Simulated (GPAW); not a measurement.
# Na K-edge XANES of NaHF2 (R-3m), part 2 of 3

Aim: the dependence of the Na K near-edge features of NaHF2 (R-3m) on volume.

GPAW 26.7.0; X-ray absorption from dipole matrix elements to empty bands, plane-wave PAW LDA.

So far. Step 2 (Ground state of the crystal): The mesh shows a gap of 6.60 eV, so the hole is first treated in a charged cell, without the excited electron.

**4. Spectrum with FCH, Na atom 1**

The holes are 6.1 Å apart. In GPAW the data set carries the hole's charge, so charge=0 means a charged cell and charge=-1 a neutral one. The excited electron is left out and a uniform background balances the charge. After the field has converged, empty bands are computed with the density fixed and the dipole matrix elements are summed.

The absorber has 6 F at 2.32 Å (distorted octahedral, site symmetry -3m).

The input, xas.py:

```python
import numpy as np
from ase import Atoms
from ase.parallel import parprint, paropen
from gpaw import GPAW, PW, FermiDirac, Mixer, MixerDif, setup_paths
from gpaw.test import gen
setup_paths.insert(0, '.')
gen('Na', name='fch1s', xcname='LDA', corehole=(1, 0, 1), write_xml=True)
from gpaw.mpi import world
world.barrier()

atoms = Atoms('Na4F8H4',
    cell=[[3.474, -2.00571484, 4.58333333],
     [-3.474, -2.00571484, 4.58333333],
     [0, -4.01142967, -4.58333333]],
    scaled_positions=[[0, 0, 0],
     [0.5, 0.5, 0],
     [0, 0.5, 0.5],
     [0.5, 0, 0.5],
     [0.5824, 0.5824, 0.4176],
     [0.0824, 0.0824, 0.4176],
     [0.5824, 0.0824, 0.9176],
     [0.0824, 0.5824, 0.9176],
     [0.4176, 0.4176, 0.5824],
     [0.9176, 0.9176, 0.5824],
     [0.4176, 0.9176, 0.0824],
     [0.9176, 0.4176, 0.0824],
     [0.5, 0.5, 0.5],
     [0, 0, 0.5],
     [0.5, 0, 0],
     [0, 0.5, 0]],
    pbc=True)
atoms.calc = calc = GPAW(legacy_gpaw=True, mode=PW(500), xc='LDA', setups={0: 'fch1s'},
    kpts={'size': (3, 3, 3), 'gamma': True}, occupations=FermiDirac(0.02),
    charge=0, mixer=Mixer(0.1, 5, 50), maxiter=150,
    convergence={'density': 0.0001}, txt='scf.txt')
energy = atoms.get_potential_energy() + calc.get_reference_energy()
ef = calc.get_fermi_level()
out = dict(energy=energy, fermi=ef, forces=atoms.get_forces().tolist())
parprint(f'all-electron energy {energy:.4f} eV, Fermi level {ef:.4f} eV')
ev = np.array([[calc.get_eigenvalues(k, s) for k in range(len(calc.get_ibz_k_points()))] for s in range(calc.get_number_of_spins())])
out['homo'], out['lumo'], out['counts'] = ev[ev < ef].max(), ev[ev > ef].min(), sorted(set((ev < ef).sum((0, 2)).tolist()))
out['filled'] = (ev[:, 0] < ef).sum(1).tolist()

from ase.units import Ha
from gpaw.xas import dipole_matrix_elements
nb = int(calc.get_number_of_electrons() / 2) + 117
top, nb = nb, nb + 8 + nb // 12
nscf = calc.fixed_density(kpts={'size': (4, 4, 4), 'gamma': True}, nbands=nb,
    convergence={'bands': top, 'eigenstates': 1e-5}, maxiter=60, txt='nscf.txt')
cell = atoms.cell.array
ops = [cell.T @ U.T @ np.linalg.inv(cell.T) for U in nscf.wfs.kd.symmetry.op_scc]
filled = [44]  # bands filled in the ground state, by spin
E = np.arange(-6, 34, 0.1)
fwhm = np.interp(E, [4, 25], [0.9, 3.5])
Y, X, zero, highest = 0, 0, 1e9, 1e9
for spin in range(nscf.get_number_of_spins()):
    wfs = nscf.wfs
    A = dipole_matrix_elements(wfs.setups[0])
    eps = np.zeros((wfs.kd.nibzkpts, nb))
    d = np.zeros((3, A.shape[1], wfs.kd.nibzkpts, nb), complex)
    for kpt in wfs.kpt_u:
        if kpt.s == spin and 0 in kpt.P_ani:
            eps[kpt.k] = kpt.eps_n * Ha
            d[:, :, kpt.k] = (kpt.weight * wfs.nspins / 2) ** 0.5 * np.inner(A, kpt.P_ani[0])
    world.sum(eps)
    world.sum(d)
    T = np.einsum('amkn,bmkn->abkn', d, d.conj()).real
    T = sum(np.einsum('ai,ijkn,bj->abkn', R, T, R) for R in ops) / len(ops)
    empty = np.ones_like(eps, bool) & (np.arange(nb) >= filled[spin])
    zero, highest = min(zero, eps[empty].min()), min(highest, eps[:, top - 1].min())
    lines = [(eps, T, empty)] if spin == 0 else lines + [(eps, T, empty)]
for eps, T, empty in lines:
    f = np.einsum('aakn->akn', T).reshape(3, -1)
    x = eps.ravel() - zero
    w = np.interp(x, E, fwhm) / 2.35482
    g = np.exp(-0.5 * ((E[:, None] - x) / w) ** 2) / (w * (2 * np.pi) ** 0.5)
    Y = Y + (f * empty.ravel()) @ g.T
    X = X + (f * ~empty.ravel()) @ g.T
out.update(E=E.round(2).tolist(), xas=Y.tolist(), xes=X.tolist(), zero=zero, valid=highest - zero, nk=len(eps), nb=nb)
for i in range(0, len(E), 10):
    parprint(f'{E[i]:7.2f}', *(f'{v:10.3e}' for v in Y[:, i]))
import json
with paropen('out.json', 'w') as f:
    json.dump(out, f)
```

The run is started by

```bash
$ OMP_NUM_THREADS=1 mpirun -n 2 gpaw python xas.py
```

Numbers of over 12 decimals in the logs are rounded to 6 here.

Log:

```text
Input parameters:
  convergence: {density: 0.0001}
  kpts: {gamma: True,
         size: (3, 3, 3)}
  maxiter: 150
  mixer: {backend: pulay,
          beta: 0.1,
          method: separate,
          nmaxold: 5,
          weight: 50}
  mode: {ecut: 500.0,
         name: pw}
  occupations: {fixmagmom: False,
                name: fermi-dirac,
                width: 0.02}
  setups: {0: fch1s}

Initialize ...

[... PAW data sets ...]

Reference energy: -38151.311868  # eV

Spin-paired calculation

[... convergence settings ...]
Symmetries present (total): 4
  [... symmetry matrices ...]

27 k-points: 3 x 3 x 3 Monkhorst-Pack grid
10 k-points in the irreducible part of the Brillouin zone
       k-points in crystal coordinates                weights
   0:     0.00000000    0.00000000    0.00000000          1/27
   1:     0.00000000    0.00000000    0.33333333          2/27
   2:     0.33333333   -0.33333333    0.00000000          2/27
   3:     0.33333333   -0.33333333    0.33333333          4/27
   4:     0.33333333    0.00000000   -0.33333333          4/27
   5:     0.33333333    0.00000000    0.00000000          4/27
   6:     0.33333333    0.00000000    0.33333333          4/27
   7:     0.33333333    0.33333333   -0.33333333          2/27
   8:     0.33333333    0.33333333    0.00000000          2/27
   9:     0.33333333    0.33333333    0.33333333          2/27

Wave functions: Plane wave expansion
  Cutoff energy: 500.000 eV
  Number of coefficients (min, max): 4841, 4877
  Pulay-stress correction: 0.000000 eV/Ang^3 (de/decut=0.000000)
  Using FFTW library
  Wavefunction extrapolation:
    Improved wavefunction reuse through dual PAW basis

Occupation numbers: Fermi-Dirac:
  width: 0.0200  # eV

Eigensolver
   Davidson(niter=2)

Densities:
  Coarse grid: 32*32*32 grid
  Fine grid: 64*64*64 grid
  Total Charge: 1.000000

Density mixing:
  Method: separate
  Backend: pulay
  Linear mixing parameter: 0.1
  old densities: 5
  Width of damping distribution: 1.1
  Damping of long wavelength oscillations: 50

[... Hamiltonian set-up ...]
Number of atoms: 16
Number of atomic orbitals: 64
Number of bands in calculation: 57
Number of valence electrons: 88
Bands to converge: occupied

... initialized

Initializing position-dependent things.

Density initialized from atomic densities
Creating initial wave functions:
  57 bands from LCAO basis set

         F       F
              Na
           F

          H F     H
            H
               Na
            F
         Na   F  Na

        F     H F

Atomic positions and initial magnetic moments

Positions:
   0 Na     0.000000    0.000000    0.000000    ( 0.0000,  0.0000,  0.0000)
   1 Na     0.000000   -2.005715    4.583333    ( 0.0000,  0.0000,  0.0000)
   2 Na    -1.737000   -3.008572    0.000000    ( 0.0000,  0.0000,  0.0000)
   3 Na     1.737000   -3.008572    0.000000    ( 0.0000,  0.0000,  0.0000)
   4 F      0.000000   -4.011430    3.424667    ( 0.0000,  0.0000,  0.0000)
   5 F     -0.000000   -2.005715   -1.158667    ( 0.0000,  0.0000,  0.0000)
   6 F      1.737000   -5.014287   -1.158667    ( 0.0000,  0.0000,  0.0000)
[...]
13 H      0.000000   -2.005715   -2.291667    ( 0.0000,  0.0000,  0.0000)
  14 H      1.737000   -1.002857    2.291667    ( 0.0000,  0.0000,  0.0000)
  15 H     -1.737000   -1.002857    2.291667    ( 0.0000,  0.0000,  0.0000)

Unit cell:
           periodic     x           y           z      points  spacing
  1. axis:    yes    3.474000   -2.005715    4.583333    32     0.1723
  2. axis:    yes   -3.474000   -2.005715    4.583333    32     0.1723
  3. axis:    yes    0.000000   -4.011430   -4.583333    32     0.1723

  Lengths:   6.090855   6.090855   6.090855
  Angles:  110.448874 110.448874  69.551126

Effective grid spacing dv^(1/3) = 0.1802

iter:   1   -85.644262
iter:   2   -84.567052   -1.40  -1.24
iter:   3   -83.353519   -1.14  -1.32
iter:   4   -83.415380   -1.76  -1.52
iter:   5   -83.290791   -1.94  -1.87
iter:   6   -83.290561   -3.66  -2.69
iter:   7   -83.287257c  -4.10  -2.69
iter:   8   -83.288260c  -3.58  -3.07
iter:   9   -83.286887c  -3.80  -3.05
iter:  10   -83.286785c  -5.66  -3.58
iter:  11   -83.286788c  -5.50  -4.01c
iter:  12   -83.286773c  -6.15  -4.00c
iter:  13   -83.286774c  -6.27  -4.39c
iter:  14   -83.286772c  -7.07  -4.43c
iter:  15   -83.286772c  -7.27  -4.81c
iter:  16   -83.286772c  -9.36c -5.55c

Converged after 16 iterations.

Dipole moment: (0.000000, -0.000000, 0.000000) |e|*Ang

Energy contributions relative to reference atoms: (reference = -38151.311868)

Kinetic:        +57.404657
Potential:      -74.103752
External:        +0.000000
XC:             -68.198110
Entropy (-ST):   -0.000000
Local:           +1.610433
SIC:             +0.000000
--------------------------
Free energy:    -83.286772
Extrapolated:   -83.286772

Showing only first 2 kpts
 Kpt  Band  Eigenvalues  Occupancy
  0    42     -3.12090    2.00000
  0    43     -3.12090    2.00000
  0    44      2.33121    0.00000
  0    45      6.59467    0.00000

  1    42     -3.12059    2.00000
  1    43     -3.12053    2.00000
  1    44      3.04496    0.00000
[...]
Fermi level: -1.48581

Gap: 5.397 eV
Transition (v -> c):
  (s=0, k=7, n=43, [0.33, 0.33, -0.33]) -> (s=0, k=0, n=44, [0.00, 0.00, 0.00])
Direct/indirect transitions are different
Direct gap: 5.452 eV
Transition at: (s=0, k=0, n=43, [0.00, 0.00, 0.00])

Forces in eV/Ang:
  0 Na    0.00000    0.00000    0.00000
  1 Na    0.00000    0.00000    0.00000
  2 Na    0.00000    0.00000    0.00000
  3 Na    0.00000    0.00000    0.00000
  4 F     0.00000   -0.00000    0.54318
  5 F     0.00000    0.95589    0.86004
  6 F     0.82783   -0.47794    0.86005
[...]
13 H     0.00000    0.00000    0.00000
 14 H     0.00000    0.00000    0.00000
 15 H     0.00000    0.00000    0.00000
Scalar-relativistic atomic LDA calculation for Na (Sodium, Z=11)
Core hole in 1s state (1s occupation: 1.0)
450 radial gridpoints.
|------------------------------------------------|
|------------------------------------------------|
[... the atom generator's iteration count ...]

Energy contributions:
-------------------------
Kinetic:     +121.598735
XC:           -10.904363
Potential:   -232.518379
-------------------------
Total:       -121.824006

state      eigenvalue         ekin         rmax
-----------------------------------------------
1s^1.0 :   -41.898740    58.420191        0.092
2s^2.0 :    -3.051968     8.014323        0.573
2p^6.0 :    -2.078988     7.713186        0.480
3s^1.0 :    -0.412699     0.870779        2.410
3p^0.0 :    -0.267113     0.628259        2.891
-----------------------------------------------
(units: Bohr and Hartree)

Generating PAW setup
Kinetic energy of the core from tauc = 74.568592
Cutoffs:
rc(s)=2.270
rc(p)=2.300
rc(d)=2.340
rc(vbar)=2.330
rc(comp)=2.230
rc(nct)=2.340

Kinetic energy of the core states: 74.448837
Charge: 1.0
Core electrons: 3.0
Valence electrons: 7.0
Pseudo-core charge: 0.075315
Shape function alpha=2.011
Pseudo-electron charge 1.446913
state    eigenvalue         norm
--------------------------------
3s(1) :    -0.412699     1.033249
*s    :     0.587301
2p(6) :    -2.078988     0.056391
3p(0) :    -0.267113     0.997619
*d    :     0.000000
--------------------------------

Diagonalizing with gridspacing h=0.050

state   all-electron     PAW
-------------------------------
3s:      -0.412699    -0.412767
2p:      -2.078988    -2.079210
*d:                   -0.106617
*f:                   -0.023408
-------------------------------
all-electron energy -38234.5986 eV, Fermi level -1.4858 eV
[...]
31.00  4.747e-06  4.747e-06  4.469e-06
  32.00  4.905e-06  4.905e-06  4.084e-06
  33.00  4.895e-06  4.895e-06  4.067e-06
```

It took 3.5 min on 2 MPI ranks of Arm Neoverse V2, shared host; peak memory 0.57 GiB.

The Na K spectrum, Na atom 1, full core hole (charged cell) (energy from the lowest empty level; intensity scaled to a mean of 1 over the first 20 eV; polarised curves are means over the symmetry-equivalent atoms):

```
E (eV)  isotropic  ε ⊥ c  ε ∥ c
  -2.0       0.00   0.00   0.00
  -1.0       0.00   0.00   0.00
   0.0       0.01   0.00   0.01
   1.0       0.05   0.03   0.08
   2.0       0.16   0.08   0.33
   3.0       0.86   0.56   1.46
   4.0       1.66   1.65   1.69
   5.0       1.88   1.95   1.75
   6.0       1.56   1.64   1.40
   7.0       1.78   1.80   1.74
   8.0       1.48   1.55   1.34
   9.0       1.13   1.01   1.38
  10.0       1.47   1.58   1.26
  11.0       1.88   2.24   1.16
  12.0       1.71   2.00   1.14
  13.0       0.95   0.90   1.07
  14.0       0.55   0.43   0.78
  15.0       0.44   0.37   0.58
  16.0       0.41   0.38   0.47
  17.0       0.44   0.44   0.44
  18.0       0.52   0.54   0.49
  19.0       0.59   0.61   0.55
  20.0       0.61   0.62   0.60
  21.0       0.60   0.58   0.64
  22.0       0.55   0.52   0.62
  23.0       0.47   0.43   0.56
  24.0       0.39   0.33   0.51
  25.0       0.34   0.26   0.49
  26.0       0.31   0.23   0.47
  27.0       0.30   0.23   0.45
  28.0       0.33   0.25   0.47
  29.0       0.36   0.31   0.47
  30.0       0.39   0.36   0.44
  31.0       0.39   0.40   0.38
  32.0       0.39   0.41   0.34
```

Main maxima below 24 eV (height): 4.7 eV (2.00), 6.7 eV (1.82), 11.3 eV (1.91) and 20.0 eV (0.61). A K edge sees empty p states on the absorber.

The hole costs E(hole) − E(ground) = 1074.20 eV, and the lowest empty level of the hole cell on the spectrum's mesh lies at 2.33 eV, which puts the zero at 1076.53 eV. One term is added: -11.92 eV, since the hole is spin-paired here and a spin-polarised one costs that much less in the free atom (computed apart). The photon energy is then 1064.61 eV. The tabulated edge of the element is 1070.8 eV. The functional and the charged cell's background leave an error in such absolute values: in the free atom LDA prices this hole 5.9 eV below PBE (computed apart), and PBE is itself good to a few eV.

**5. Supercell without a hole, the energy reference**

The cell and mesh change for the next run, so it gets a reference energy of its own.

The cell differs from the one that the last finished run ended in (a 6.091 → 5.902 Å, b 6.091 → 5.902 Å, c 6.091 → 5.902 Å).

The input, scf.py:

```python
import numpy as np
from ase import Atoms
from ase.parallel import parprint, paropen
from gpaw import GPAW, PW, FermiDirac, Mixer, MixerDif, setup_paths
from gpaw.test import gen
setup_paths.insert(0, '.')
gen('Na', name='nch1s', xcname='LDA', corehole=(1, 0, 0), write_xml=True)
from gpaw.mpi import world
world.barrier()

atoms = Atoms('Na4F8H4',
    cell=[[3.36648702, -1.94364219, 4.44148883],
     [-3.36648702, -1.94364219, 4.44148883],
     [0, -3.88728438, -4.44148883]],
    scaled_positions=[[0, 0, 0],
     [0.5, 0.5, 0],
     [0, 0.5, 0.5],
     [0.5, 0, 0.5],
     [0.5824, 0.5824, 0.4176],
     [0.0824, 0.0824, 0.4176],
     [0.5824, 0.0824, 0.9176],
     [0.0824, 0.5824, 0.9176],
     [0.4176, 0.4176, 0.5824],
     [0.9176, 0.9176, 0.5824],
     [0.4176, 0.9176, 0.0824],
     [0.9176, 0.4176, 0.0824],
     [0.5, 0.5, 0.5],
     [0, 0, 0.5],
     [0.5, 0, 0],
     [0, 0.5, 0]],
    pbc=True)
atoms.calc = calc = GPAW(legacy_gpaw=True, mode=PW(500), xc='LDA', setups={0: 'nch1s'},
    kpts={'size': (4, 4, 4), 'gamma': True}, occupations=FermiDirac(0.02),
    charge=0, mixer=Mixer(0.1, 5, 50), maxiter=150,
    convergence={'density': 0.0001}, txt='scf.txt')
energy = atoms.get_potential_energy() + calc.get_reference_energy()
ef = calc.get_fermi_level()
out = dict(energy=energy, fermi=ef, forces=atoms.get_forces().tolist())
parprint(f'all-electron energy {energy:.4f} eV, Fermi level {ef:.4f} eV')
ev = np.array([[calc.get_eigenvalues(k, s) for k in range(len(calc.get_ibz_k_points()))] for s in range(calc.get_number_of_spins())])
out['homo'], out['lumo'], out['counts'] = ev[ev < ef].max(), ev[ev > ef].min(), sorted(set((ev < ef).sum((0, 2)).tolist()))
out['filled'] = (ev[:, 0] < ef).sum(1).tolist()
import json
with paropen('out.json', 'w') as f:
    json.dump(out, f)
```

The run is started by

```bash
$ OMP_NUM_THREADS=1 mpirun -n 2 gpaw python scf.py
```

Log:

```text
Input parameters:
  convergence: {density: 0.0001}
  kpts: {gamma: True,
         size: (4, 4, 4)}
  maxiter: 150
  mixer: {backend: pulay,
          beta: 0.1,
          method: separate,
          nmaxold: 5,
          weight: 50}
  mode: {ecut: 500.0,
         name: pw}
  occupations: {fixmagmom: False,
                name: fermi-dirac,
                width: 0.02}
  setups: {0: nch1s}

Initialize ...

[...]
3s(1) :    -0.103607     0.998378
*s    :     0.896393
2p(6) :    -1.059325     0.124958
3p(0) :    -0.028429     0.994890
*d    :     0.000000
--------------------------------

Diagonalizing with gridspacing h=0.050

state   all-electron     PAW
-------------------------------
3s:      -0.103607    -0.103618
2p:      -1.059325    -1.059594
*d:                    0.024976
*f:                    0.060628
-------------------------------
all-electron energy -39308.7177 eV, Fermi level -1.1857 eV
[key lines of the parts left out:]
Converged after 12 iterations.
Dipole moment: (0.000000, -0.000000, 0.000000) |e|*Ang
Free energy:    -73.697371
Fermi level: -1.18567
```

Wall time 46 s (2 MPI ranks); peak memory 0.34 GiB; 92 s of CPU time.

Reference energy: -39308.718 eV with the cores included.

**6. Spectrum with FCH, Na atom 1**

Shorter bonds are expected to push antibonding states and scattering resonances up, and longer ones down; the cell is scaled to test that.

Changed against the first core-hole run: volume scale from 1 to 0.91; the field's mesh follows (3×3×3 to 4×4×4).

Edit xas.py of step 4 so:

```diff
@@ -11,5 +11,5 @@
 atoms = Atoms('Na4F8H4',
-    cell=[[3.474, -2.00571484, 4.58333333],
-     [-3.474, -2.00571484, 4.58333333],
-     [0, -4.01142967, -4.58333333]],
+    cell=[[3.36648702, -1.94364219, 4.44148883],
+     [-3.36648702, -1.94364219, 4.44148883],
+     [0, -3.88728438, -4.44148883]],
     scaled_positions=[[0, 0, 0],
@@ -32,3 +32,3 @@
 atoms.calc = calc = GPAW(legacy_gpaw=True, mode=PW(500), xc='LDA', setups={0: 'fch1s'},
-    kpts={'size': (3, 3, 3), 'gamma': True}, occupations=FermiDirac(0.02),
+    kpts={'size': (4, 4, 4), 'gamma': True}, occupations=FermiDirac(0.02),
     charge=0, mixer=Mixer(0.1, 5, 50), maxiter=150,
@@ -45,3 +45,3 @@
 from gpaw.xas import dipole_matrix_elements
-nb = int(calc.get_number_of_electrons() / 2) + 117
+nb = int(calc.get_number_of_electrons() / 2) + 107
 top, nb = nb, nb + 8 + nb // 12
```

The run is started by

```bash
$ OMP_NUM_THREADS=1 mpirun -n 2 gpaw python xas.py
```

Log:

```text
Input parameters:
  convergence: {density: 0.0001}
  kpts: {gamma: True,
         size: (4, 4, 4)}
  maxiter: 150
  mixer: {backend: pulay,
          beta: 0.1,
          method: separate,
          nmaxold: 5,
          weight: 50}
  mode: {ecut: 500.0,
         name: pw}
  occupations: {fixmagmom: False,
                name: fermi-dirac,
                width: 0.02}
  setups: {0: fch1s}

Initialize ...

[...]
*d    :     0.000000
--------------------------------

Diagonalizing with gridspacing h=0.050

state   all-electron     PAW
-------------------------------
3s:      -0.412699    -0.412767
2p:      -2.078988    -2.079210
*d:                   -0.106617
*f:                   -0.023408
-------------------------------
all-electron energy -38235.3621 eV, Fermi level -0.8466 eV
[...]
32.00  3.933e-06  3.933e-06  4.632e-06
  33.00  4.269e-06  4.269e-06  3.915e-06
[key lines of the parts left out:]
Converged after 15 iterations.
Dipole moment: (0.000000, -0.000000, 0.000000) |e|*Ang
Free energy:    -84.050195
Fermi level: -0.84657
```

Run time: 3.5 min. Hardware: 2 MPI ranks; peak memory 0.57 GiB; 6.9 min of CPU time.

```
E (eV)  first run  this run
  -2.0       0.00      0.00
  -1.0       0.00      0.00
   0.0       0.01      0.01
   1.0       0.05      0.06
   2.0       0.16      0.18
   3.0       0.86      0.70
   4.0       1.66      1.45
   5.0       1.88      1.83
   6.0       1.56      1.42
   7.0       1.78      1.79
   8.0       1.48      1.57
   9.0       1.13      1.10
  10.0       1.47      1.19
  11.0       1.88      1.77
  12.0       1.71      1.96
  13.0       0.95      1.52
  14.0       0.55      0.82
  15.0       0.44      0.51
  16.0       0.41      0.42
  17.0       0.44      0.40
  18.0       0.52      0.43
  19.0       0.59      0.51
  20.0       0.61      0.58
  21.0       0.60      0.61
  22.0       0.55      0.61
  23.0       0.47      0.57
  24.0       0.39      0.48
  25.0       0.34      0.40
  26.0       0.31      0.34
  27.0       0.30      0.30
  28.0       0.33      0.28
  29.0       0.36      0.28
  30.0       0.39      0.31
  31.0       0.39      0.34
  32.0       0.39      0.35
```

The scaled spectrum changes by 16 % r.m.s. A shift of +0.4 eV leaves 9 %. Another feature, at 12.0 eV (1.96), becomes the highest below 16 eV; the one at 4.7 eV (2.00) is now at 4.9 eV (1.84).

The photon energy of the zero moves by +0.02 eV.

(Continued in part 3 of 3.)

[Banner, clock and machine lines of the logs are left out without a mark of their own.]

[Logs are printed without paths, hosts, clocks, repeated set-up lines and the standing remarks that a program may print on its own settings, such as how far it seeks lower states.]

[Hosts, paths, dates, database ids (printed as entryN), source tags and the programs' standing remarks are cut or masked in the printed files.]

[Lists of maxima count a maximum above −3 eV only where it reaches 4 % of the highest in the window and stands out from its surroundings by 2 % of it (1.5 % where it reaches 55 %); shoulders and weaker maxima are passed over, and of the rest the first, up to two pre-edge ones and the few strongest are named.]
